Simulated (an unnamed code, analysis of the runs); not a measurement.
# Scatterers in a linear Li chain, part 5 of 5

Which defect blocks the current most, and in which spin?

unnamed code; DFT PBE, plane waves, PAW; relaxation of a chain's period (the session's first sound run).

So far, conductance of the junction (G₀): step 5 (the open system, 13 atoms, spin collinear) 0.0207; step 7 (transmission, 15 atoms, spin none) 0.240. Also absolute moment (μB): step 4 (relaxation of the scattering region, 13 atoms, spin …) 13.9.

### Step 8. Landauer integrals

This step: Landauer integrals over the computed T(E), interpolated linearly between its energies (analysis of the runs above).

Conductance and thermopower are moments of T(E) over the thermal window; sliding the window along E stands for a gate that leaves T(E) rigid.

This step gave:

```yaml
conductance_at_300_k_interpolated_from_t_e: 0.2398 G₀
thermopower_at_300_k: -1.692 μV/K
lorenz_number_over_l0: 0.9918
```

T(E) held rigid; rough near sharp steps of T(E). Conductance at 300 K against shift of the leads' level:

shift of the leads' level (eV), log10 conductance at 300 K (G₀) and a bar from the least value:
```
    -0.85       -2.5 
    -0.80       -1.7 #########
    -0.70       -1.1 #################
    -0.65       -1.1 #################
    -0.60       -1.0 ##################
    -0.55       -0.9 ###################
    -0.45       -0.8 #####################
    -0.40       -0.8 #####################
    -0.35       -0.7 #####################
    -0.25       -0.7 ######################
    -0.20       -0.7 ######################
    -0.15       -0.7 ######################
    -0.05       -0.6 #######################
     0.00       -0.6 #######################
     0.05       -0.6 #######################
     0.10       -0.6 #######################
     0.20       -0.6 #######################
     0.25       -0.6 #######################
     0.30       -0.6 ########################
     0.40       -0.5 ########################
     0.45       -0.5 #########################
     0.50       -0.4 #########################
     0.60       -0.4 ##########################
     0.65       -0.4 ##########################
     0.70       -0.3 ##########################
     0.75       -0.3 ###########################
     0.85       -0.3 ###########################
     0.90       -0.2 ############################
     0.95       -0.2 ############################
     1.05       -0.1 #############################
     1.10       -0.1 #############################
     1.15       -0.1 ##############################
     1.25        0.0 ##############################
     1.30        0.0 ##############################
     1.35       -0.2 ############################
     1.40       -0.6 ########################
     1.50       -2.1 #####
     1.65       -1.8 ########
```

T(E) held rigid; rough near sharp steps of T(E). Table of thermopower at 300 K by shift of the leads' level:

```
shift of the leads' level (eV)  thermopower at 300 K (μV/K)
                         -0.85                         -367
                         -0.80                         -208
                         -0.70                        -10.9
                         -0.65                        -19.7
                         -0.60                        -34.4
                         -0.55                        -30.0
                         -0.45                        -10.3
                         -0.40                        -6.22
                         -0.35                        -6.08
                         -0.25                        -8.58
                         -0.20                        -8.32
                         -0.15                        -6.88
                         -0.05                        -2.95
                          0.00                        -1.69
                          0.05                        -1.33
                          0.10                        -1.86
                          0.20                        -4.68
                          0.25                        -6.36
                          0.30                        -7.88
                          0.40                        -9.80
                          0.45                        -10.1
                          0.50                        -10.1
                          0.60                        -9.35
                          0.65                        -8.91
                          0.70                        -8.58
                          0.75                        -8.45
                          0.85                        -8.96
                          0.90                        -9.55
                          0.95                        -10.2
                          1.05                        -10.9
                          1.10                        -10.4
                          1.15                        -9.01
                          1.25                       -0.208
                          1.30                         17.1
                          1.35                         67.1
                          1.40                          172
                          1.50                          477
                          1.65                         -436
```

The two levels move by half the bias each and T(E) is held rigid. Current from the zero-bias T(E) against bias:

```
bias (V)  current from the zero-bias T(E) (μA)
   0.000                                     0
   0.100                                  1.86
   0.200                                  3.70
   0.300                                  5.53
   0.400                                  7.34
   0.500                                  9.13
   0.600                                  10.9
   0.700                                  12.7
   0.800                                  14.6
   0.900                                  16.5
   1.000                                  18.5
   1.100                                  20.4
   1.200                                  22.4
   1.300                                  24.4
   1.400                                  26.4
   1.500                                  28.6
   1.600                                  30.7
   1.700                                  32.8
   1.800                                  35.0
   1.900                                  37.4
   2.000                                  39.9
```

By hand, Mott's formula: S = −(π²k²T/3e) d ln T/dE, and π²k²T/3e = 7.33 μV/K × eV at 300 K. The computed T is 0.235 at -0.075 eV and 0.242 at +0.065 eV, so d ln T/dE ≈ 0.206 per eV and S ≈ -1.51 μV/K, against -1.69 from the integrals.

The thermopower is -1.69 μV/K. The Lorenz ratio is 0.99, where the Wiedemann-Franz law gives 1. Moving the level by up to 0.1 eV either way gives -4.9 to -1.3 μV/K.

### Step 9. A varied input: total_charge = 1

This step: DFT PBE, plane waves, PAW; transmission of a junction in a chain; changed: total_charge = 1 (unnamed code).

System of this step: linear Li chain, two Li replaced by Re, 2 periods apart. The cell holds 13 atoms: 11 Li and 2 Re. Its edges and angles: a = 7.500 Å, b = 7.500 Å, c = 39.976 Å, α = 90.0°, β = 90.0°, γ = 90.0°. Regions: held atoms, 8 atoms (8 Li); free atoms, 5 atoms (3 Li and 2 Re). Vacuum lies along a and b. The structure's axis is c. The cell carries charge +1.

The atoms of the transmission run (two Li replaced by Re, 2 periods apart) are kept and the input is varied, to see whether the result depends on it. The ELF is not written this time.

The input, input.yaml:

```yaml
crystal:
  lattice:
    - [7.5, 0.0, 0.0]
    - [0.0, 7.5, 0.0]
    - [0.0, 0.0, 39.9763893765]
  atoms:
    - { symbol: Li, position: [0.5, 0.5, 0.0] }
    - { symbol: Li, position: [0.5, 0.5, 0.075329829] }
    - { symbol: Li, position: [0.5, 0.5, 0.150659658] }
    - { symbol: Li, position: [0.5, 0.5, 0.225989486] }
    - { symbol: Li, position: [0.5, 0.5, 0.31720409] }
    - { symbol: Re, position: [0.5, 0.5, 0.3901615863], spin: 3.34 }
    - { symbol: Li, position: [0.5, 0.5, 0.4625370111] }
    - { symbol: Re, position: [0.5, 0.5, 0.5351946342], spin: -3.22 }
    - { symbol: Li, position: [0.5, 0.5, 0.6066984383], spin: -0.06 }
    - { symbol: Li, position: [0.5, 0.5, 0.698680685] }
    - { symbol: Li, position: [0.5, 0.5, 0.774010514] }
    - { symbol: Li, position: [0.5, 0.5, 0.849340342] }
    - { symbol: Li, position: [0.5, 0.5, 0.924670171] }
magnetization:
  spin_polarized: true
kpoints:
  mp_grid: { grid: [1, 1, 4] }
scf:
  occupations: { method: fermi_dirac, width: 0.05 }
hamiltonian:
  xc: pbe
output:
  transmission:
    e_range: [-2, 2]
    de: 0.035
    kmesh: [1, 1]
    reduced_basis: true
    leads: [[12, 0]]
  dos: { projected: true, e_range: [-4, 3] }
  write_potential: true
  write_density: true
  volumetric_format: npy
total_charge: 1
```

Launch:

```sh
dft run input.yaml --threads 4 --pin off --max-ram 8192MiB --backend cpu --events-out ev --progress --plain --runs-dir out
```

Numbers of over 12 decimals in the logs are rounded to 6 here.

Log:

```text
[...]
Crystal: 13 atoms, lattice volume = 2248.672 Å³
Basis set: ecut = 420 eV, 44037 PW (Γ)
Bands: 48, of which v1, the nominal top of the filled ones, is band 31 counted from 1 (30 counted from 0)
Symmetry: 8 space group operations
[...]
k-points: 3 of 4 (time reversal used)
[...]
Starting moments: Σ|m| = 6.62 μB on 3 of 13 sites
[...]
SCF iter   1: F=—  HF=-23978.582153 eV  |F-HF|=—  |Δ(HF+E_count)|=         —  Δρ=1.83e-2 (↑1.82e-2 ↓1.83e-2)  dr2=5.42e2  dr2_m=7.71e-1  M=0.075 μB ∫|m|=4.313 μB  β_m=0.30  ethr=3.10e-3  ⟨swp⟩=11.3  Hψ=1858  notcnv=0  defer=10
[...]
SCF iter  66: F=-23961.030338 eV  HF=-23961.030338 eV  |F-HF|=8.85e-9  |Δ(HF+E_count)|=  2.91e-11  Δρ=1.01e-7 (↑1.01e-7 ↓8.17e-8)  dr2=9.34e-9  dr2_m=4.46e-11  M=0.654 μB ∫|m|=13.975 μB  ethr=1.48e-11  ⟨swp⟩=1.2  Hψ=706  notcnv=0
SCF 1 converged in 66 iterations: F = -23961.030338 eV  dr2 = 9.34e-9
[...]
transmission: 100 of 600 steps passed
transmission: 150 of 600 steps passed
[...]
transmission: 600 of 600 steps passed
[...]
Second SCF, for the conductance: iteration 1, dr2 9.277e-3 eV
Second SCF, for the conductance: iteration 2, dr2 9.970e-1 eV
Second SCF, for the conductance: iteration 3, dr2 2.880e-4 eV
Second SCF, for the conductance: iteration 4, dr2 1.125e-4 eV
Second SCF, for the conductance: iteration 5, dr2 9.332e-4 eV
Second SCF, for the conductance: iteration 6, dr2 2.256e-3 eV
Second SCF, for the conductance: iteration 7, dr2 4.408e-4 eV
Second SCF, for the conductance: iteration 8, dr2 1.014e-5 eV
Second SCF, for the conductance: iteration 9, dr2 1.692e-5 eV
Second SCF, for the conductance: iteration 10, dr2 6.298e-6 eV
Second SCF, for the conductance: iteration 11, dr2 2.095e-5 eV
Second SCF, for the conductance: iteration 12, dr2 1.838e-5 eV
Second SCF, for the conductance: iteration 13, dr2 4.859e-6 eV
Second SCF, for the conductance: iteration 14, dr2 1.022e-6 eV
Second SCF, for the conductance: iteration 15, dr2 2.993e-7 eV
Second SCF, for the conductance: iteration 16, dr2 4.973e-8 eV
transmission: 100 of 600 steps passed
transmission: 150 of 600 steps passed
[...]
transmission: 600 of 600 steps passed
SCF converged after 66 iterations
Magnetization: 0.6544 μB (31.3272 up, 30.6728 down)
Absolute magnetization: 13.9889 μB (∫|ρ↑−ρ↓|, with the PAW one-centre terms)
[...]
Per-site moments (μB) at R_I (Å): [(-0.014270, 1.242209), (0.024869, 1.242209), (0.00445514, 1.242208), (-0.056168, 1.242208), (0.101047, 1.203088), (3.369524, 1.193490), (0.00246838, 1.193490), (-3.313437, 1.179116), (-0.091918, 1.179116), (0.050106, 1.242209), (0.013310, 1.242208), (-0.00700238, 1.242208), (0.196796, 1.242209)]
Free energy (F): -23961.030338 eV
[...]
Internal energy: -23960.932462 eV  (E = F + TS)
E sigma→0 (E₀):  -23960.981400 eV
Entropy (-TS):   -0.097876 eV (-7.529 meV/atom)
Fermi energy:    -2.544296 eV
[...]
--- Band table (eV; the first three rows and the last of 6) ---
  k-point 0 ↑: bands = [... 27 lower, -3.0927, -3.0400, -2.8782, -2.5845, -2.5738, -2.1993, -2.0547, -2.0547, ... 13 higher]
  k-point 1 ↑: bands = [... 27 lower, -3.0934, -3.0387, -2.8793, -2.5848, -2.5720, -2.2029, -2.0547, -2.0547, ... 13 higher]
  k-point 2 ↑: bands = [... 27 lower, -3.0941, -3.0375, -2.8804, -2.5850, -2.5704, -2.2064, -2.0547, -2.0547, ... 13 higher]
  k-point 2 ↓: bands = [... 27 lower, -3.0747, -2.9397, -2.8852, -2.5801, -2.2254, -2.1443, -2.0532, -2.0532, ... 13 higher]
--- Transmission ---
  basis      : 497 plane waves across, 50 finite elements along
  points     : 1, standing for a mesh of 1 x 1
  filling    : by a second SCF (16 iterations) under fermi_dirac of width 0.025852 eV on a mesh of 1 x 1 x 5, whose Fermi level is -2.559699 eV
[...]
filled         : 67.3 meV under the level at which it is neutral
    channels       : 1.000000e0 up, 1.000000e0 down
[...]
junction   : crystal 0 to crystal 0, -1.51 to 35.46 Å
    transmission   : 4.489803e-5 up, 2.517519e-5 down
[...]
conductance    : 4.1063e10 S/m² at 300 K (4.1111e10 on every other energy)
[...]
resistance     : 2.4344e1 Ω µm² beyond half of each lead's own
```

It took 2.4 min on 4 threads of AMD EPYC 9R45, shared host; peak memory 3.1 GiB; 8.6 min of CPU time.

Numbers from this step:

```yaml
energy_at_zero_smearing: -23960.9814 eV
total_moment: 0.6544 μB
absolute_moment: 13.99 μB
transmission_at_the_energy_nearest_the_fermi_level_spin_up: 4.49e-5
transmission_at_the_energy_nearest_the_fermi_level_spin_down: 2.52e-5
step_of_the_lead_s_hamiltonian: 584.7 meV
conductance_of_the_junction: 2.98e-4 G₀
```

Table of transmission by energy, zero at the Fermi level:

```
energy (eV)  spin up  spin down
      -2.00        0          0
      -1.90        0          0
      -1.79        0          0
      -1.69        0          0
      -1.58        0          0
      -1.48        0          0
      -1.37        0          0
      -1.23        0          0
      -1.12  1.1e-13          0
      -1.02  4.6e-12          0
      -0.92  7.4e-11          0
      -0.81   1.4e-9          0
      -0.70   4.8e-8          0
      -0.60   7.3e-6          0
      -0.49  0.00665          0
      -0.39   5.1e-4          0
      -0.28   9.1e-4          0
      -0.18   5.2e-5          0
      -0.07   2.7e-5     7.7e-6
      -0.01   4.5e-5     2.5e-5
       0.07   4.9e-5     4.4e-5
       0.17   1.4e-4     1.9e-4
       0.28  0.00109    0.00229
       0.34   0.0663      0.168
       0.38   0.0285     0.0407
       0.48  0.00230    0.00731
       0.59  0.00243     0.0125
       0.69  0.00752     0.0833
       0.77    0.125      0.977
       0.80        0      0.459
       0.91        0      0.105
       1.01        0      0.126
       1.11        0      0.326
       1.22        0      0.797
       1.36        0      0.706
       1.47        0      0.282
       1.57   3.2e-9      0.167
       1.68   1.6e-4      0.266
       1.78   1.1e-6     0.0384
       1.89   4.6e-6    0.00341
       1.99   5.4e-5     4.0e-4
```

Table of open channels of the lead by energy, zero at the Fermi level:

```
energy (eV)  spin up  spin down
     -1.195        0          0
     -1.090        1          0
     -0.985        1          0
     -0.915        1          0
     -0.810        1          0
     -0.705        1          0
     -0.600        1          0
     -0.495        1          0
     -0.390        1          0
     -0.285        1          0
     -0.215        1          0
     -0.110        1          1
     -0.005        1          1
      0.100        1          1
      0.205        1          1
      0.310        1          1
      0.415        1          1
      0.485        1          1
      0.590        1          1
      0.695        1          1
      0.800        0          1
      0.905        0          1
      1.010        0          1
      1.115        0          1
      1.185        0          1
      1.290        0          1
      1.395        0          1
      1.500        0          1
      1.605        2          1
      1.710        2          1
      1.815        2          1
      1.885        2          1
```

Site moment by atom:

```
atom  site moment (μB)
 Li1             -0.01
 Li2              0.02
 Li3              0.00
 Li4             -0.06
 Li5              0.10
 Re6              3.37
 Li7              0.00
 Re8             -3.31
 Li9             -0.09
Li10              0.05
Li11              0.01
Li12             -0.01
Li13              0.20
```

It took 2.4 min against 89 s for the run it varies, and the conductance is 3.0e-4 G₀ against 0.0207 G₀.

The two runs compared:

```
                                                     quantity  this run  the run it varies  difference
                                            total moment (μB)   0.65440           -0.41125        1.07
                                         absolute moment (μB)    13.989             13.869       0.120
  transmission at the energy nearest the Fermi level, spin up  4.490e-5           0.016041     -0.0160
transmission at the energy nearest the Fermi level, spin down  2.518e-5           1.039e-4     -7.9e-5
                             conductance of the junction (G₀)  2.981e-4           0.020678     -0.0204
```

The total moment changes sign: 0.654 μB against -0.411 μB.

### Step 10. Results

```json
{
 "conductance of the perfect wire": "1.000 G₀",
 "conductance, two Li replaced by Re, 2 periods apart": "0.0207 G₀ (one error term of 92 %, so a rough value at best)",
 "conductance, HH set into the chain": "0.240 G₀",
 "thermopower, HH set into the chain": "-1.69 μV/K"
}
```

In words: The lowest conductance comes with two Li replaced by Re, 2 periods apart (0.0207 G₀) and the highest with HH set into the chain (0.240 G₀). With two Li replaced by Re, 2 periods apart, 2 % of the conductance of that run's own lead (1.000 G₀) is left, so it blocks most of the current. A plain interpolation of the computed T(E) gives 0.00328 G₀ for that run; the program's 0.0207 G₀ comes from its own average, which also places band edges between the computed energies. With HH set into the chain, 24 % of the conductance of that run's own lead (1.000 G₀) is left, so it blocks most of the current. Transport is coherent and elastic here: the atoms are frozen, so scattering by vibrations plays no part. With two Li replaced by Re, 2 periods apart several atoms of the wire itself moved far in the relaxation, so the changed stretch between the held leads may scatter as well as the defect. Spin-orbit coupling is left out, which matters for the bands of heavy atoms. No search over magnetic orders was made; another may lie lower. In 2 runs the program finds the step of the lead's Hamiltonian too large, so longer leads may change the transmission. One term of the program's error estimate for a conductance, of a junction or of the perfect wire, exceeds 1000 % in this session. A cell with an odd number of electrons ran without spin; a level of the scatterer near the Fermi level could split if spin were allowed. The lead's cell of one atom keeps the chain straight and evenly spaced; a zigzag or dimerised form may lie lower.

[Logs are printed without paths, hosts, clocks, repeated set-up lines and the standing remarks that a program may print on its own settings, such as how far it seeks lower states.]

[Hosts, paths, dates, database ids (printed as entryN), source tags and the programs' standing remarks are cut or masked in the printed files.]
